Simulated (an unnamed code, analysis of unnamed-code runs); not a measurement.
# Migration in Li5AuO4 (C2/m): V_Li hop (2.7 Å), charge 0, part 3 of 5

Wanted: path and barrier of a jump of Li in Li5AuO4 (C2/m) at charge 0. The case: V_Li hop (2.7 Å), in a cell of 80 host atoms with 1 Li taken out.

unnamed code; plane-wave PAW DFT, PBEsol; nudged elastic band between two relaxed defect structures.

So far: The structure; Relaxation of the start point, charge 0; Relaxation of the end point, charge 0.

### Step 4. Nudged elastic band, charge 0

5 movable images are laid between the ends on a pair-potential path, which keeps atoms from colliding in the first guess. Each image feels the true force across the path and a spring force along it. The highest image is set to climb to the top of the path.

This step: plane-wave PAW DFT, PBEsol; nudged elastic band between two relaxed defect structures.

Input file q0_M1.neb/input.yaml:

```yaml
crystal:
  lattice:
    - [9.40268524, 0.0, -0.02548652]
    - [0.0, 9.40405317, 0.0]
    - [-2.07562506, 0.0, 9.16358709]
  atoms:
    - { symbol: Li, position: [-0.00072259, 0.79100806, 0.24957825] }
    - { symbol: Li, position: [0.25384157, 0.2912049, 0.25270884] }
    - { symbol: Li, position: [-0.00035381, 0.2781921, 0.00025871] }
    - { symbol: Li, position: [0.2485156, 0.78199736, 0.00022791] }
    - { symbol: Li, position: [-0.00016685, 0.71377253, 0.00010235] }
    - { symbol: Li, position: [0.25132152, 0.21677807, 0.00258459] }
    - { symbol: Li, position: [0.00327359, 0.20519818, 0.25198051] }
    - { symbol: Li, position: [0.24814373, 0.70536849, 0.25055262] }
    - { symbol: Li, position: [-0.00029776, -0.00354677, 0.00015637] }
    - { symbol: Li, position: [0.24877573, 0.499323, 0.00016406] }
    - { symbol: Au, position: [0.00108333, 0.49839273, 0.25020535] }
    - { symbol: Au, position: [0.24921093, -0.00359932, 0.24929696] }
    - { symbol: O, position: [0.12553416, 0.84887255, 0.12442879] }
    - { symbol: O, position: [0.37952323, 0.35417374, 0.12580265] }
    - { symbol: O, position: [0.12351734, 0.35156422, 0.37456795] }
    - { symbol: O, position: [0.37082096, 0.85010475, 0.37432684] }
    - { symbol: O, position: [0.12896648, 0.1443555, 0.1251264] }
    - { symbol: O, position: [0.37611778, 0.64870765, 0.1257086] }
    - { symbol: O, position: [0.12132999, 0.64639541, 0.37605467] }
    - { symbol: O, position: [0.36978869, 0.14193902, 0.37072007] }
    - { symbol: Li, position: [0.00059634, 0.79081229, 0.75086022] }
    - { symbol: Li, position: [0.24314738, 0.29190078, 0.75449059] }
    - { symbol: Li, position: [-0.00027149, 0.28080512, 0.50043855] }
    - { symbol: Li, position: [0.24960086, 0.78330393, 0.50086498] }
    - { symbol: Li, position: [-7.931e-05, 0.71754262, 0.50025381] }
    - { symbol: Li, position: [0.26652011, 0.22456502, 0.50382521] }
    - { symbol: Li, position: [-0.00416951, 0.20534698, 0.74876089] }
    - { symbol: Li, position: [0.24951015, 0.70770025, 0.75077004] }
    - { symbol: Li, position: [-0.00029069, 0.00092137, 0.50039393] }
    - { symbol: Li, position: [0.24937191, 0.50038741, 0.50331552] }
    - { symbol: Au, position: [-0.00128691, 0.49841384, 0.75049103] }
    - { symbol: Au, position: [0.24993126, 0.00035886, 0.75031194] }
    - { symbol: O, position: [0.12734894, 0.85299035, 0.62596951] }
    - { symbol: O, position: [0.36457022, 0.36169218, 0.63898418] }
    - { symbol: O, position: [0.11845838, 0.3508303, 0.8773463] }
    - { symbol: O, position: [0.37130657, 0.8529948, 0.87587927] }
    - { symbol: O, position: [0.12938348, 0.14727386, 0.62516545] }
    - { symbol: O, position: [0.37811617, 0.65093502, 0.62728351] }
    - { symbol: O, position: [0.12266297, 0.64530974, 0.87482019] }
    - { symbol: O, position: [0.37190342, 0.14749626, 0.87396585] }
    - { symbol: Li, position: [0.49971533, 0.79460001, 0.24981943] }
    - { symbol: Li, position: [0.75650378, 0.29153505, 0.24626972] }
    - { symbol: Li, position: [0.49978264, 0.28106562, 0.00036598] }
    - { symbol: Li, position: [0.75111065, 0.7820103, 0.00020402] }
    - { symbol: Li, position: [0.49980953, 0.71880282, 6.447e-05] }
    - { symbol: Li, position: [0.74800357, 0.21630464, -0.00220274] }
    - { symbol: Li, position: [0.50393705, 0.21477906, 0.26353938] }
    - { symbol: Li, position: [0.74982935, 0.70768194, 0.24974202] }
    - { symbol: Li, position: [0.49991064, 0.00042541, 0.0002355] }
    - { symbol: Li, position: [0.75081138, 0.49923078, 8.84e-06] }
    - { symbol: Au, position: [0.50299558, 0.50292675, 0.24711992] }
    - { symbol: Au, position: [0.7498032, 0.00032702, 0.25019558] }
    - { symbol: O, position: [0.62848245, 0.85280684, 0.12438863] }
    - { symbol: O, position: [0.88107281, 0.35087635, 0.12340954] }
    - { symbol: O, position: [0.63472221, 0.3619489, 0.36127528] }
    - { symbol: O, position: [0.87235137, 0.85299842, 0.37431665] }
    - { symbol: O, position: [0.62764597, 0.14742138, 0.12678526] }
    - { symbol: O, position: [0.87730755, 0.64507787, 0.12610887] }
    - { symbol: O, position: [0.62171416, 0.65092347, 0.3732752] }
    - { symbol: O, position: [0.87045163, 0.1472862, 0.37574132] }
    - { symbol: Li, position: [0.50049493, 0.79464261, 0.7507688] }
    - { symbol: Li, position: [0.74607465, 0.29101281, 0.74776619] }
    - { symbol: Li, position: [0.75032766, 0.7829254, 0.49984983] }
    - { symbol: Li, position: [0.4999636, 0.71815438, 0.50024682] }
    - { symbol: Li, position: [0.73318167, 0.22464398, 0.49676052] }
    - { symbol: Li, position: [0.49550408, 0.21461643, 0.73677667] }
    - { symbol: Li, position: [0.75144834, 0.70524844, 0.74997762] }
    - { symbol: Li, position: [0.49997817, 0.00780169, 0.50033454] }
    - { symbol: Li, position: [0.75015209, 0.50046124, 0.49764509] }
    - { symbol: Au, position: [0.49643697, 0.50275693, 0.75322998] }
    - { symbol: Au, position: [0.75045227, -0.0036972, 0.75143589] }
    - { symbol: O, position: [0.62884726, 0.85001379, 0.62583623] }
    - { symbol: O, position: [0.87601579, 0.35154316, 0.62572563] }
    - { symbol: O, position: [0.61966527, 0.35417723, 0.87460336] }
    - { symbol: O, position: [0.87421425, 0.84875423, 0.87610278] }
    - { symbol: O, position: [0.62986716, 0.1417216, 0.62978922] }
    - { symbol: O, position: [0.87868058, 0.64616559, 0.62430317] }
    - { symbol: O, position: [0.62370645, 0.64845573, 0.87482204] }
    - { symbol: O, position: [0.87077142, 0.14445554, 0.87578739] }
basis:
  ecutwfc: 420
  xc_grid: 2
hamiltonian:
  xc: pbesol
kpoints:
  mp_grid: { grid: [1, 1, 1], shift: [0.25, 0.25, 0.25] }
magnetization:
  spin_polarized: true
  initial_magnetization: 1
  spin_locking: { lock_magnetization: hard }
scf:
  occupations: { method: fixed }
  max_iter: 100
output:
  forces: true
neb:
  images: 5
  f_tol: 0.04
  climbing: true
  initial_path: idpp
  max_iterations: 45
  order_check: false
  final_atoms:
    - { symbol: Li, position: [-0.0007859, 0.7920846, 0.2503452] }
    - { symbol: Li, position: [0.2459548, 0.29612965, 0.24661675] }
[... 13 atom lines left out ...]
    - { symbol: O, position: [0.36263775, 0.84571191, 0.366236] }
[... 3 atom lines left out ...]
    - { symbol: O, position: [0.36268105, 0.15289607, 0.36641109] }
[... 5 atom lines left out ...]
    - { symbol: Li, position: [0.2493119, 0.21568111, 0.50001961] }
[... 7 atom lines left out ...]
    - { symbol: O, position: [0.37888699, 0.3509178, 0.62480717] }
[... 12 atom lines left out ...]
    - { symbol: Li, position: [0.49963792, 0.20514007, 0.25068966] }
[... 7 atom lines left out ...]
    - { symbol: O, position: [0.62065847, 0.35089804, 0.37578535] }
[... 9 atom lines left out ...]
    - { symbol: Li, position: [0.75014442, 0.21550966, 0.50054375] }
    - { symbol: Li, position: [0.50007169, 0.20519026, 0.75003167] }
[... 1 atom line left out ...]
    - { symbol: Li, position: [0.49989946, 0.26845759, 0.50044061] }
[... 3 atom lines left out ...]
    - { symbol: O, position: [0.63700494, 0.8456262, 0.63420175] }
[... 3 atom lines left out ...]
    - { symbol: O, position: [0.63704302, 0.1528013, 0.63437891] }
[... 2 atom lines left out ...]
    - { symbol: O, position: [0.87219057, 0.14550246, 0.87533351] }
```

Started as:

```bash
dft run input.yaml --threads 4 --pin off --max-ram 14131MiB --backend cpu --events-out ev --progress --plain --runs-dir out
```

Numbers of over 12 decimals in the logs are rounded to 6 here.

What it wrote:

```text
[...]
Warning: neb: disabling space-group detection — the band's intermediate images generally break the endpoint symmetry, so the full k-mesh is solved, and no spatial operation symmetrises the density, except that a semilocal band can use its path's symmetry [...]
[...]
parallel-image band execution: 3 concurrent image workers
NEB image 0
Crystal: 79 atoms, lattice volume = 809.778 Å³
Basis set: ecut = 420 eV, 15817 PW (Γ), exchange–correlation on 128×128×128 points (8 copies of the dense FFT grid, shifted against one another)
Bands: 310, of which v1, the nominal top of the filled ones, is band 231 counted from 1 (230 counted from 0)
Symmetry: 1 space group operations
k-points: 1
[...]
Starting moments: Σ|m| = 1 μB on 79 of 79 sites
[...]
SCF iter   1: F=—  HF=-129997.522652 eV  |F-HF|=—  |Δ(HF+E_count)|=         —  Δρ=5.21e-2 (↑4.87e-2 ↓5.21e-2)  dr2=1.41e2  dr2_m=2.41e-1  M=1.000 μB ∫|m|=1.037 μB  β_m=0.30  ethr=3.10e-3  ⟨swp⟩=4.0  Hψ=1806  notcnv=0  defer=150
[...]
SCF iter  26: F=-129960.720658 eV  HF=-129960.720658 eV  |F-HF|=4.07e-10  |Δ(HF+E_count)|=  7.28e-11  Δρ=2.17e-7 (↑9.83e-8 ↓2.17e-7)  dr2=7.67e-10  dr2_m=7.91e-11  M=1.000 μB ∫|m|=1.086 μB  ethr=2.73e-12  ⟨swp⟩=1.0  Hψ=1106  notcnv=0
SCF 1 converged in 26 iterations: F = -129960.720658 eV  dr2 = 7.67e-10
[...]
NSCF: frozen V_eff on 1 k-points
NEB image 6
[...]
SCF iter   1: F=—  HF=-129998.503529 eV  |F-HF|=—  |Δ(HF+E_count)|=         —  Δρ=5.23e-2 (↑4.90e-2 ↓5.23e-2)  dr2=1.45e2  dr2_m=2.39e-1  M=1.000 μB ∫|m|=1.044 μB  β_m=0.30  ethr=3.10e-3  ⟨swp⟩=4.0  Hψ=1806  notcnv=0  defer=150
[...]
SCF iter  19: F=-129960.416958 eV  HF=-129960.416958 eV  |F-HF|=1.92e-9  |Δ(HF+E_count)|=  6.84e-10  Δρ=4.24e-7 (↑3.42e-7 ↓4.24e-7)  dr2=4.47e-9  dr2_m=1.09e-10  M=1.000 μB ∫|m|=1.097 μB  ethr=9.92e-12  ⟨swp⟩=1.0  Hψ=1375  notcnv=0
SCF 2 converged in 19 iterations: F = -129960.416958 eV  dr2 = 4.47e-9
[...]
NEB end point (image 0): max|allowed force component| = 9.879e-3 eV/Å (the criterion of neb.relax_end_points is 1.000e-2)
NEB end point (image 6): max|allowed force component| = 1.052e-2 eV/Å (the criterion of neb.relax_end_points is 1.000e-2)
NEB image 1
[...]
SCF iter   1: F=—  HF=-129997.531449 eV  |F-HF|=—  |Δ(HF+E_count)|=         —  Δρ=5.23e-2 (↑4.88e-2 ↓5.23e-2)  dr2=1.42e2  dr2_m=2.45e-1  M=1.000 μB ∫|m|=1.035 μB  β_m=0.30  ethr=3.10e-3  ⟨swp⟩=4.0  Hψ=1806  notcnv=0  defer=150
[...]
SCF iter  22: F=-129960.497381 eV  HF=-129960.497381 eV  |F-HF|=2.04e-9  |Δ(HF+E_count)|=   4.22e-9  Δρ=5.26e-7 (↑4.00e-7 ↓5.26e-7)  dr2=9.61e-9  dr2_m=2.31e-10  M=1.000 μB ∫|m|=1.090 μB  ethr=2.17e-11  ⟨swp⟩=2.0  Hψ=1089  notcnv=0
SCF 3 converged in 22 iterations: F = -129960.497381 eV  dr2 = 9.61e-9
NEB image 2
[...]
SCF iter   1: F=—  HF=-129997.504412 eV  |F-HF|=—  |Δ(HF+E_count)|=         —  Δρ=5.35e-2 (↑4.90e-2 ↓5.35e-2)  dr2=1.45e2  dr2_m=4.54e-1  M=1.000 μB ∫|m|=1.042 μB  β_m=0.30  ethr=3.10e-3  ⟨swp⟩=4.0  Hψ=1806  notcnv=0  defer=148
[...]
SCF iter  23: F=-129960.001593 eV  HF=-129960.001593 eV  |F-HF|=2.33e-10  |Δ(HF+E_count)|=   1.25e-9  Δρ=2.86e-7 (↑1.51e-7 ↓2.86e-7)  dr2=1.34e-9  dr2_m=1.37e-10  M=1.000 μB ∫|m|=1.094 μB  ethr=1.79e-12  ⟨swp⟩=1.0  Hψ=1319  notcnv=0
SCF 4 converged in 23 iterations: F = -129960.001593 eV  dr2 = 1.34e-9
NEB image 3
[...]
SCF iter   1: F=—  HF=-129997.574509 eV  |F-HF|=—  |Δ(HF+E_count)|=         —  Δρ=5.37e-2 (↑4.91e-2 ↓5.37e-2)  dr2=1.46e2  dr2_m=4.79e-1  M=1.000 μB ∫|m|=1.045 μB  β_m=0.30  ethr=3.10e-3  ⟨swp⟩=4.0  Hψ=1806  notcnv=0  defer=148
[...]
SCF iter  22: F=-129959.584781 eV  HF=-129959.584781 eV  |F-HF|=2.12e-9  |Δ(HF+E_count)|=   1.57e-9  Δρ=4.43e-7 (↑2.59e-7 ↓4.43e-7)  dr2=4.63e-9  dr2_m=2.02e-10  M=1.000 μB ∫|m|=1.095 μB  ethr=2.48e-12  ⟨swp⟩=1.0  Hψ=1336  notcnv=0
SCF 5 converged in 22 iterations: F = -129959.584781 eV  dr2 = 4.63e-9
NEB image 4
SCF iter   1: F=—  HF=-129997.927780 eV  |F-HF|=—  |Δ(HF+E_count)|=         —  Δρ=5.32e-2 (↑4.91e-2 ↓5.32e-2)  dr2=1.46e2  dr2_m=3.94e-1  M=1.000 μB ∫|m|=1.045 μB  β_m=0.30  ethr=3.10e-3  ⟨swp⟩=4.0  Hψ=1806  notcnv=0  defer=150
[...]
SCF iter  19: F=-129959.669566 eV  HF=-129959.669566 eV  |F-HF|=3.84e-9  |Δ(HF+E_count)|=   1.67e-9  Δρ=8.52e-7 (↑7.22e-7 ↓8.52e-7)  dr2=2.31e-8  dr2_m=4.45e-10  M=1.000 μB ∫|m|=1.094 μB  ethr=2.17e-11  ⟨swp⟩=2.0  Hψ=1237  notcnv=0
SCF 6 converged in 19 iterations: F = -129959.669566 eV  dr2 = 2.31e-8
NEB image 5
SCF iter   1: F=—  HF=-129998.399900 eV  |F-HF|=—  |Δ(HF+E_count)|=         —  Δρ=5.25e-2 (↑4.90e-2 ↓5.25e-2)  dr2=1.45e2  dr2_m=2.65e-1  M=1.000 μB ∫|m|=1.044 μB  β_m=0.30  ethr=3.10e-3  ⟨swp⟩=4.0  Hψ=1806  notcnv=0  defer=150
[...]
SCF iter  19: F=-129960.122186 eV  HF=-129960.122186 eV  |F-HF|=1.18e-9  |Δ(HF+E_count)|=   6.27e-9  Δρ=5.41e-7 (↑3.80e-7 ↓5.41e-7)  dr2=8.22e-9  dr2_m=1.70e-10  M=1.000 μB ∫|m|=1.094 μB  ethr=6.95e-12  ⟨swp⟩=1.0  Hψ=1409  notcnv=0
SCF 7 converged in 19 iterations: F = -129960.122186 eV  dr2 = 8.22e-9
NEB iter   1: max|band force component| = 1.458e0 eV/Å  barrier→ = 1.1359 eV  barrier← = 0.8322 eV  Δτ_max = 0.0527 Å  (150 SCF iters)
  M     (μB):  +1.0000  +1.0000  +1.0000  +1.0000  +1.0000  +1.0000  +1.0000
  M_abs (μB):   1.0836   1.0881   1.0920   1.0930   1.0924   1.0923   1.0954
NEB image 1
[...]
Starting moments: Σ|m| = 1 μB on 79 of 79 sites; this step starts from the density that it was given
[...]
iter 1 solved again at ethr=1.88e-5 eV; its pass at ethr=3.10e-3 eV (dr2=8.67e-2 eV) is discarded
[...]
SCF iter  17: F=-129960.540147 eV  HF=-129960.540147 eV  |F-HF|=1.31e-10  |Δ(HF+E_count)|=   4.26e-9  Δρ=4.21e-7 (↑3.50e-7 ↓4.21e-7)  dr2=3.47e-9  dr2_m=8.33e-11  M=1.000 μB ∫|m|=1.089 μB  ethr=6.67e-12  ⟨swp⟩=1.0  Hψ=1301  notcnv=0
SCF 8 converged in 17 iterations: F = -129960.540147 eV  dr2 = 3.47e-9
NEB image 2
[...]
SCF iter  17: F=-129960.135310 eV  HF=-129960.135310 eV  |F-HF|=6.55e-10  |Δ(HF+E_count)|=  8.29e-10  Δρ=3.71e-7 (↑2.38e-7 ↓3.71e-7)  dr2=3.20e-9  dr2_m=1.38e-10  M=1.000 μB ∫|m|=1.093 μB  ethr=9.90e-12  ⟨swp⟩=1.0  Hψ=1363  notcnv=0
SCF 9 converged in 17 iterations: F = -129960.135310 eV  dr2 = 3.20e-9
NEB image 3
[...]
SCF converged after 14 iterations
[...]
Magnetization: 1.0000 μB (231.0000 up, 230.0000 down)
Absolute magnetization: 1.0940 μB (∫|ρ↑−ρ↓|, with the PAW one-centre terms)
[...]
Per-site moments (μB) at R_I (Å): [(-6.888419539897402e-5, 0.798676), (0.000445334, 0.773804), (-0.000106472, 0.795088), [... 76 left out ...]
Free energy (F): -129959.842185 eV
[...]
Internal energy: -129959.842185 eV  (E = F + TS)
E sigma→0 (E₀):  -129959.842185 eV
Fermi energy:    5.266849 (↑ 5.216442, ↓ 5.266849) eV
[...]
--- Forces (eV/Å), atoms counted from 1 ---
  atom   1  Li    -0.00002122    -0.00043897     0.00047952
  atom   2  Li    -0.00009729    -0.00057876    -0.00064856
  [... 13 atoms left out ...]
  atom  16  O      0.00504586    -0.00620359     0.00656843
  [... 3 atoms left out ...]
  atom  20  O     -0.00240259    -0.02163140    -0.02248271
  [... 5 atoms left out ...]
  atom  26  Li    -0.00401726     0.01176992    -0.00929380
  [... 7 atoms left out ...]
  atom  34  O      0.00268427    -0.01104464    -0.00226201
  [... 12 atoms left out ...]
  atom  47  Li    -0.00211607    -0.00280494     0.00979578
  [... 7 atoms left out ...]
  atom  55  O     -0.00623529     0.01326912    -0.01490280
  [... 9 atoms left out ...]
  atom  65  Li    -0.00577290     0.00336091     0.00610544
  atom  66  Li     0.00535779     0.00501554    -0.00045959
  [... 1 atom left out ...]
  atom  68  Li    -0.01688879    -0.00641300     0.01925605
  [... 7 atoms left out ...]
  atom  76  O      0.01461365    -0.01780855     0.00606947
  [... 3 atoms left out ...]
  max |Σ_I F_I| component: 7.84e-6 eV/Å
--- Band table (eV) ---
[...]
this run last wrote the band of iteration 5 to <dir>
--- NEB band (7 images, 5 band iterations, 443 SCF iterations, 67 more in tests of the images' electronic states and relaxations of end points) ---
  forward barrier  = 0.878473 eV
  backward barrier = 0.574773 eV
  climbing image's point = of an order that was not read
  energies are F+E_penalty+E_count in eV, relative to image 0
  image     s (Å)  Δ vs image 0  max|band force component| (eV/Å)     M (μB)  M_abs (μB)
      0    0.0000      0.000000                                 —    +1.0000      1.0836
      1    0.4986      0.197898                          7.218e-3    +1.0000      1.0882
      2    0.9972      0.631760                          2.385e-2    +1.0000      1.0935
  *   3    1.4957      0.878473                          2.247e-2    +1.0000      1.0940
      4    1.8969      0.727057                          3.291e-2    +1.0000      1.0930
      5    2.2981      0.438051                          1.839e-2    +1.0000      1.0930
      6    2.6993      0.303700                                 —    +1.0000      1.0954
  climbing-image geometry (image 3):
  cell:  # Å, volume = 809.7776 Å³
    - [9.40268524, 0.0, -0.02548652]
    - [0.0, 9.40405317, 0.0]
    - [-2.07562506, 0.0, 9.16358709]
  atoms:
    - { symbol: Li, position: [-0.002746, 0.790453, 0.249438] }
    - { symbol: Li, position: [0.244740, 0.297234, 0.244603] }
    - { symbol: Li, position: [-0.000594, 0.279649, 0.000584] }
    - { symbol: Li, position: [0.249372, 0.781073, -0.000327] }
    - { symbol: Li, position: [-0.000301, 0.711483, 0.000415] }
    - { symbol: Li, position: [0.249541, 0.214998, -0.000227] }
    - { symbol: Li, position: [-0.000593, 0.204895, 0.250634] }
    - { symbol: Li, position: [0.244947, 0.700772, 0.247098] }
    - { symbol: Li, position: [-0.000463, -0.004997, 0.000410] }
    - { symbol: Li, position: [0.251591, 0.499050, -0.002000] }
    - { symbol: Au, position: [-0.002235, 0.498861, 0.250415] }
    - { symbol: Au, position: [0.244321, -0.005233, 0.245288] }
    - { symbol: O, position: [0.124175, 0.845771, 0.122678] }
    - { symbol: O, position: [0.376858, 0.355109, 0.121691] }
    - { symbol: O, position: [0.120366, 0.352677, 0.373748] }
    - { symbol: O, position: [0.362772, 0.846747, 0.365609] }
    - { symbol: O, position: [0.124176, 0.142413, 0.121422] }
    - { symbol: O, position: [0.378554, 0.647098, 0.126386] }
    - { symbol: O, position: [0.119840, 0.645775, 0.375468] }
    - { symbol: O, position: [0.352647, 0.151466, 0.355329] }
    - { symbol: Li, position: [0.002197, 0.790563, 0.751469] }
    - { symbol: Li, position: [0.248172, 0.291256, 0.752306] }
    - { symbol: Li, position: [0.000904, 0.282354, 0.500533] }
    - { symbol: Li, position: [0.248775, 0.783580, 0.499077] }
    - { symbol: Li, position: [-0.000184, 0.717140, 0.500396] }
    - { symbol: Li, position: [0.252547, 0.225352, 0.498364] }
    - { symbol: Li, position: [-7.673092555238181e-5, 0.204947, 0.750604] }
    - { symbol: Li, position: [0.250910, 0.707631, 0.749368] }
    - { symbol: Li, position: [-0.000293, 0.000137, 0.500337] }
    - { symbol: Li, position: [0.254192, 0.499224, 0.500392] }
    - { symbol: Au, position: [0.001920, 0.499013, 0.750582] }
    - { symbol: Au, position: [0.250190, 0.000179, 0.750182] }
    - { symbol: O, position: [0.127686, 0.852829, 0.625602] }
    - { symbol: O, position: [0.373662, 0.354153, 0.632883] }
    - { symbol: O, position: [0.121230, 0.350915, 0.876589] }
    - { symbol: O, position: [0.371651, 0.852687, 0.875486] }
    - { symbol: O, position: [0.129169, 0.147450, 0.624817] }
    - { symbol: O, position: [0.379019, 0.649393, 0.624623] }
    - { symbol: O, position: [0.124912, 0.645559, 0.875162] }
    - { symbol: O, position: [0.372851, 0.146931, 0.875039] }
    - { symbol: Li, position: [0.499497, 0.793931, 0.250759] }
    - { symbol: Li, position: [0.750274, 0.289964, 0.249171] }
    - { symbol: Li, position: [0.499588, 0.283433, -0.000833] }
    - { symbol: Li, position: [0.750386, 0.781519, 0.001659] }
    - { symbol: Li, position: [0.499708, 0.718366, 0.000364] }
    - { symbol: Li, position: [0.749159, 0.215032, 0.000372] }
    - { symbol: Li, position: [0.494430, 0.213813, 0.244291] }
    - { symbol: Li, position: [0.748245, 0.706964, 0.251646] }
    - { symbol: Li, position: [0.500007, -8.888081425543623e-5, 0.000153] }
    - { symbol: Li, position: [0.748013, 0.498761, 0.002856] }
    - { symbol: Au, position: [0.500452, 0.499419, 0.250822] }
    - { symbol: Au, position: [0.749135, -3.555095106922308e-5, 0.250680] }
    - { symbol: O, position: [0.627599, 0.852320, 0.125482] }
    - { symbol: O, position: [0.877694, 0.350813, 0.124797] }
    - { symbol: O, position: [0.623231, 0.350096, 0.369747] }
    - { symbol: O, position: [0.871434, 0.852519, 0.375277] }
    - { symbol: O, position: [0.626389, 0.146454, 0.124702] }
    - { symbol: O, position: [0.874640, 0.645274, 0.125957] }
    - { symbol: O, position: [0.620526, 0.647487, 0.376842] }
    - { symbol: O, position: [0.871273, 0.147020, 0.376385] }
    - { symbol: Li, position: [0.500095, 0.795551, 0.749965] }
    - { symbol: Li, position: [0.754458, 0.297085, 0.755886] }
    - { symbol: Li, position: [0.750933, 0.782454, 0.501878] }
    - { symbol: Li, position: [0.499716, 0.729842, 0.500376] }
    - { symbol: Li, position: [0.751980, 0.226133, 0.503998] }
    - { symbol: Li, position: [0.503178, 0.213783, 0.750675] }
    - { symbol: Li, position: [0.755147, 0.701026, 0.753765] }
    - { symbol: Li, position: [0.506684, 0.149482, 0.493019] }
    - { symbol: Li, position: [0.744301, 0.498232, 0.500658] }
    - { symbol: Au, position: [0.498520, 0.501231, 0.750552] }
    - { symbol: Au, position: [0.755105, -0.005209, 0.755542] }
    - { symbol: O, position: [0.636818, 0.846709, 0.634825] }
    - { symbol: O, position: [0.879953, 0.352713, 0.626995] }
    - { symbol: O, position: [0.621881, 0.355668, 0.877712] }
    - { symbol: O, position: [0.875348, 0.845881, 0.878285] }
    - { symbol: O, position: [0.647052, 0.151496, 0.644820] }
    - { symbol: O, position: [0.880006, 0.645601, 0.625311] }
    - { symbol: O, position: [0.621726, 0.647973, 0.874386] }
    - { symbol: O, position: [0.875106, 0.142800, 0.879276] }
```

Run time: 33 min. Hardware: 4 threads of Arm Neoverse V1, shared host; peak memory 6.8 GiB.

(Continued in part 4 of 5.)

[Logs are printed without paths, hosts, clocks, repeated set-up lines and the standing remarks that a program may print on its own settings, such as how far it seeks lower states.]

[Hosts, paths, dates, database ids (printed as entryN), source tags and the programs' standing remarks are cut or masked in the printed files.]
